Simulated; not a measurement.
# SrMg2SbAs: complex band structure

Wanted: the relaxed cell of SrMg2SbAs, its band edges and its decay constants. It is built by putting Sb for part of the As in the SrMg2As2 structure of space group P-3m1, with the volume rescaled by atomic radii. The parent structure comes from the Materials Project.

Program: an electronic-structure code. Level of theory: PBE DFT, plane waves, PAW files, in the first sound run; inputs show where later runs differ. Results are calculated unless marked as measured.

This is a report of a sequence of runs, with most program output left out.

The structure was built from a prototype and need not be the compound's stable phase.

### Step 1. The structure

The structure is trigonal, space group P3m1 (No. 156). The conventional cell has a = 4.485 Å, b = 4.485 Å, c = 7.530 Å, α = 90.00°, β = 90.00°, γ = 120.00°. Nearest to Sr lie 3 As at 3.26 Å and 3 Sb at 3.26 Å. Mg has 3 Sb at 2.71 Å and 1 As at 2.76 Å nearest. Nearest to Mg lie 3 As at 2.71 Å and 1 Sb at 2.76 Å. Nearest to Sb lie 4 Mg at 2.71 to 2.76 Å and 3 Sr at 3.26 Å. Nearest to As lie 4 Mg at 2.71 to 2.76 Å and 3 Sr at 3.26 Å. It derives from SrMg2As2. Sb for part of the As in the SrMg2As2 structure of space group P-3m1. Farther neighbours are not listed.

Structure file:

```cif
data_structure
_symmetry_space_group_name_H-M 'P 1'
_symmetry_Int_Tables_number 1
_cell_length_a 4.4853
_cell_length_b 4.4853
_cell_length_c 7.5304
_cell_angle_alpha 90.000
_cell_angle_beta 90.000
_cell_angle_gamma 120.000
_cell_volume 131.20
loop_
_atom_site_label
_atom_site_type_symbol
_atom_site_fract_x
_atom_site_fract_y
_atom_site_fract_z
_atom_site_occupancy
Sr1 Sr 0.00000 0.00000 0.00000 1
Mg2 Mg 0.66667 0.33333 0.37094 1
Mg3 Mg 0.33333 0.66667 0.62906 1
Sb4 Sb 0.33333 0.66667 0.26263 1
As5 As 0.66667 0.33333 0.73737 1
```

### Step 2. Cell and atoms at rest

The substituted atoms don't fit the parent's cell, so cell and atoms relax together. A small smearing keeps the run stable in case the gap closes on the way.

Input file input.yaml:

```yaml
crystal:
  lattice:
    - [4.4852726228, 0.0, 0.0]
    - [-2.2426363114, 3.8843600343, 0.0]
    - [0.0, 0.0, 7.5303682167]
  atoms:
    - { symbol: Sr, position: [0.0, 0.0, 0.0] }
    - { symbol: Mg, position: [0.6666666667, 0.3333333333, 0.37093538] }
    - { symbol: Mg, position: [0.3333333333, 0.6666666667, 0.62906462] }
    - { symbol: Sb, position: [0.3333333333, 0.6666666667, 0.26262806] }
    - { symbol: As, position: [0.6666666667, 0.3333333333, 0.73737194] }
kpoints:
  mp_grid: { grid: [6, 6, 4] }
scf:
  occupations: { method: gaussian, width: 0.03 }
hamiltonian:
  xc: pbe
output:
  forces: true
  stress: true
relax:
  f_tol: 0.02
  max_steps: 60
  cell: {}
```

On the command line:

```sh
$ dft run input.yaml --threads 2 --pin off --max-ram 4096MiB --backend cpu --events-out ev --progress --plain --runs-dir out
```

Run time: 28 s. Hardware: 2 threads of Arm Neoverse V2, shared host; peak memory 0.43 GiB; 55 s of CPU time.

Step by step:

```
step  energy less that of the first step (eV)  largest force component (eV/Å)  pressure (GPa)  volume (Å³)
   1                                   0.0000                          0.7592            3.86       131.20
   2                                  -0.1134                          0.5864           -1.37       144.55
   3                                  -0.2024                          0.1632           -0.16       140.65
   4                                  -0.2062                          0.0110            0.13       139.94
   5                                  -0.2064                          0.0048            0.01       140.28
  6*                                  -0.2070                          0.0048            0.02       140.28
```

Relaxation steps marked * repeat the geometry before them on a plane-wave basis chosen anew for their cell, so energy and pressure can jump there.

Forces are held to the 6 operations that the run works with; a distortion that breaks them can't arise in this run.

```
conventional cell, symmetrised  before  after  change
                         a (Å)   4.485  4.598  +2.5 %
                         b (Å)   4.485  4.598  +2.5 %
                         c (Å)   7.530  7.663  +1.8 %
              volume (Å³/atom)   26.24  28.06  +6.9 %
```

The atoms that moved most (Å, as changes of fractional coordinates times the final cell):

```
atom     dx     dy      dz  length
 Sr1  0.000  0.000  -0.101   0.101
 Mg2  0.000  0.000   0.093   0.093
 Sb4  0.000  0.000  -0.057   0.057
 Mg3  0.000  0.000   0.056   0.056
 As5  0.000  0.000   0.010   0.010
```

Final coordinates:

```cif
data_structure
_symmetry_space_group_name_H-M 'P 1'
_symmetry_Int_Tables_number 1
_cell_length_a 4.5976
_cell_length_b 4.5976
_cell_length_c 7.6632
_cell_angle_alpha 90.000
_cell_angle_beta 90.000
_cell_angle_gamma 120.000
_cell_volume 140.28
loop_
_atom_site_label
_atom_site_type_symbol
_atom_site_fract_x
_atom_site_fract_y
_atom_site_fract_z
_atom_site_occupancy
Sr1 Sr 0.00000 0.00000 0.98677 1
Mg2 Mg 0.66667 0.33333 0.38302 1
Mg3 Mg 0.33333 0.66667 0.63631 1
Sb4 Sb 0.33333 0.66667 0.25520 1
As5 As 0.66667 0.33333 0.73870 1
```

Numbers from this step:

```
free energy  : -18736.6822 eV
Fermi energy : 7.393 eV
pressure     : 0.01543 GPa
```

The largest force component on a free atom ends at 0.0048 eV/Å.

### Step 3. The bulk crystal and its band edges

The energy window and the wavevectors of the next steps follow from the band edges, so these are searched first, off the mesh as well.

Input file input.yaml:

```yaml
crystal:
  lattice:
    - [4.5976026975, 0.0, 0.0]
    - [-2.2988013487, 3.9816407325, 0.0]
    - [0.0, 0.0, 7.6631725846]
  atoms:
    - { symbol: Sr, position: [0.0, 0.0, -0.0132294475] }
    - { symbol: Mg, position: [0.6666666667, 0.3333333333, 0.383017938] }
    - { symbol: Mg, position: [0.3333333333, 0.6666666667, 0.6363109865] }
    - { symbol: Sb, position: [0.3333333333, 0.6666666667, 0.2551969423] }
    - { symbol: As, position: [0.6666666667, 0.3333333333, 0.7387035808] }
kpoints:
  mp_grid: { grid: [6, 6, 4] }
  band_path: { path: [VBM, CBM], npoints: 30 }
scf:
  occupations: { method: fixed }
hamiltonian:
  xc: pbe
output:
  eigenvalues: true
  write_potential: true
  write_density: true
  volumetric_format: npy
```

Run time: 26 s. Hardware: 2 threads; peak memory 0.41 GiB.

Numbers from this step:

```
Fermi energy        : 6.930 eV
gap on the k-mesh   : 0.9237 eV
gap on path         : 0.9237 eV, by band count; negative where bands overlap
direct gap on path  : 0.9237 eV
edge places on path : 0, 0 1/A along the path
```

Levels at VBM (eV): -3.87, -1.18, -1.18, -0.18, 0.00, 0.00, 0.92, 2.18, 2.61, 3.08, 3.08, 3.54.

The searched edges give 0.924 eV, as on the mesh.

### Step 4. Complex bands, plane (001), k-mesh 6×6×4

This step: PBE DFT, plane waves, PAW files; complex bands by layer matching along the plane's normal.

The same crystal is laid in a cell whose first two vectors span the (001) plane (indices of the standard conventional cell, whose axes can be ordered otherwise than in the bulk input). At fixed energy and wavevector in the plane the solver finds all kz, real and complex. A few wavevectors are listed, (0, 0) and (0.5, 0) in units of the plane's reciprocal vectors; the slowest state needn't be among them.

Input file input.yaml:

```yaml
crystal:
  lattice:
    - [4.597602697, 0.0, 0.0]
    - [2.298801349, 3.981640733, 0.0]
    - [0.0, 0.0, 7.663172585]
  atoms:
    - { symbol: Sr, position: [0.0, 0.0, 0.9867705525] }
    - { symbol: Mg, position: [0.3333333333, 0.3333333333, 0.383017938] }
    - { symbol: Mg, position: [0.6666666667, 0.6666666667, 0.6363109865] }
    - { symbol: Sb, position: [0.6666666667, 0.6666666667, 0.2551969423] }
    - { symbol: As, position: [0.3333333333, 0.3333333333, 0.7387035808] }
kpoints:
  mp_grid: { grid: [6, 6, 4] }
scf:
  occupations: { method: fixed }
hamiltonian:
  xc: pbe
output:
  eigenvalues: true
  transmission:
    leads: [[0, 0]]
    kpoints: [[0.0, 0.0], [0.5, 0.0]]
    e_range: [-1.0, 1.92]
    de: 0.06
```

Run time: 22 s. Hardware: 2 threads; peak memory 0.53 GiB; 36 s of CPU time.

Numbers from this step:

* level to which the leads are filled: 0.4618 eV from the Fermi level
* decay constant at the filling level, zone centre: 0.08259 Å⁻¹
* decay constant at the filling level, slowest listed point: 0.0826 Å⁻¹

K parallel (0, 0); values up to 1.5 1/Å, a degenerate pair printed once or twice; energies at which all values exceed this have no row. Im kz of the slowest decaying states against energy, zero at the highest filled level on the SCF mesh:

```
energy (eV)  decay 1 (Å⁻¹)  decay 2 (Å⁻¹)  decay 3 (Å⁻¹)  decay 4 (Å⁻¹)
      -1.00         0.0932          0.884          0.941              -
      -0.88          0.175          0.870          0.927              -
      -0.76          0.197          0.856          0.912              -
      -0.64          0.195          0.842          0.898              -
      -0.52          0.173          0.827          0.883              -
      -0.40          0.126          0.812          0.868              -
      -0.28          0.796          0.853              -              -
      -0.22          0.788          0.845              -              -
      -0.10         0.0413          0.772          0.829              -
       0.02         0.0617         0.0677          0.755          0.813
       0.14         0.0733          0.169          0.738          0.797
       0.26         0.0799          0.218          0.720          0.780
       0.38         0.0826          0.251          0.701          0.763
       0.50         0.0816          0.275          0.681          0.745
       0.62         0.0764          0.293          0.661          0.727
       0.74         0.0652          0.307          0.639          0.708
       0.86         0.0420          0.317          0.616          0.689
       0.98          0.325          0.591          0.670              -
       1.10          0.330          0.564          0.649              -
       1.16          0.332          0.549          0.639              -
       1.28          0.334          0.517          0.617              -
       1.40          0.335          0.481          0.595              -
       1.52          0.334          0.437          0.572              -
       1.64          0.181          0.331          0.341          0.434
       1.76          0.249          0.279          0.327          0.435
       1.88          0.188          0.322          0.331          0.420
```

K parallel (0, 0). The Re kz of states that move upwards by energy, zero at the highest filled level on the SCF mesh:

```
energy (eV)  channel 1 (Å⁻¹)  channel 2 (Å⁻¹)  channel 3 (Å⁻¹)
      -1.00           -0.179                -                -
      -0.88           -0.160                -                -
      -0.70           -0.131                -                -
      -0.58           -0.110                -                -
      -0.46          -0.0888                -                -
      -0.34          -0.0643                -                -
      -0.16           -0.216           -0.216                -
      -0.04          -0.0989          -0.0989                -
       0.02                -                -                -
       0.08                -                -                -
       0.26                -                -                -
       0.38                -                -                -
       0.50                -                -                -
       0.62                -                -                -
       0.80                -                -                -
       0.92                -                -                -
       1.04           0.0656                -                -
       1.22            0.124                -                -
       1.34            0.170                -                -
       1.46            0.241                -                -
       1.58                -                -                -
       1.76                -                -                -
       1.88                -                -                -
```

K parallel (0.5, 0); values up to 1.5 1/Å, a degenerate pair printed once or twice; energies at which all values exceed this have no row. The Im kz of the slowest decaying states by energy, zero at the highest filled level on the SCF mesh:

```
energy (eV)  decay 1 (Å⁻¹)  decay 2 (Å⁻¹)  decay 3 (Å⁻¹)  decay 4 (Å⁻¹)
      -1.00          0.108          0.259          0.624           1.42
      -0.88         0.0398          0.261          0.608           1.41
      -0.70          0.138          0.139          0.256          0.583
      -0.58          0.181          0.231          0.245          0.565
      -0.40          0.227          0.304          0.538           1.37
      -0.28          0.233          0.337          0.519           1.36
      -0.16          0.237          0.362          0.499           1.35
       0.02          0.239          0.390          0.467           1.34
       0.14          0.238          0.405          0.444           1.33
       0.32          0.234          0.405          0.422           1.31
       0.44          0.230          0.377          0.430           1.30
       0.56          0.224          0.344          0.437           1.29
       0.74          0.212          0.284          0.444           1.28
       0.86          0.202          0.226          0.447           1.27
       1.04          0.188          0.449           1.25           1.25
       1.16          0.195          0.449           1.24           1.24
       1.28          0.204          0.448           1.22           1.24
       1.46         0.0338          0.205          0.444           1.20
       1.58         0.0415          0.198          0.441           1.19
       1.76          0.181          0.433           1.16           1.19
       1.88          0.164          0.427           1.15           1.18
```

At the listed wavevectors the last open channel is at -0.04 eV and the next at +0.98 eV on the grid. At +0.44 eV, the grid energy nearest the filling level (the middle of the gap on the SCF mesh), the slowest state at the listed wavevectors decays with κ = 0.0826 Å⁻¹, its amplitude falling by e over 12 Å. Through 1 nm of this crystal that state's transmission falls by exp(−2 × 0.0826 Å⁻¹ × 10 Å) = 0.19.

### Step 5. Decaying states in the gap, plane (100), k-mesh 6×4×6

The same for the (100) plane, at (0, 0) and (0.5, 0), to see how the decay depends on direction.

input.yaml, the sections that differ from step 4:

```yaml
crystal:
  lattice:
    - [4.597602697, 0.0, 0.0]
    - [0.0, 7.663172585, 0.0]
    - [2.298801349, 0.0, 3.981640733]
  atoms:
    - { symbol: Sr, position: [0.0, 0.9867705525, 0.0] }
    - { symbol: Mg, position: [0.6666666667, 0.383017938, 0.6666666667] }
    - { symbol: Mg, position: [0.3333333333, 0.6363109865, 0.3333333333] }
    - { symbol: Sb, position: [0.3333333333, 0.2551969423, 0.3333333333] }
    - { symbol: As, position: [0.6666666667, 0.7387035808, 0.6666666667] }
kpoints:
  mp_grid: { grid: [6, 4, 6] }
# scf, hamiltonian, output: as in step 4
```

It took 78 s on 2 threads; peak memory 0.96 GiB.

Numbers from this step:

| Quantity | Value |
| --- | --- |
| decay constant at the filling level, zone centre | 0.08431 Å⁻¹ |
| decay constant at the filling level, slowest listed point | 0.0843 Å⁻¹ |

(Continued in part 2 of 2.)

[Logs are printed without paths, hosts, clocks, repeated set-up lines and the standing remarks that a program may print on its own settings, such as how far it seeks lower states.]

[Hosts, paths, dates, database ids (printed as entryN), source tags and the programs' standing remarks are cut or masked in the printed files.]
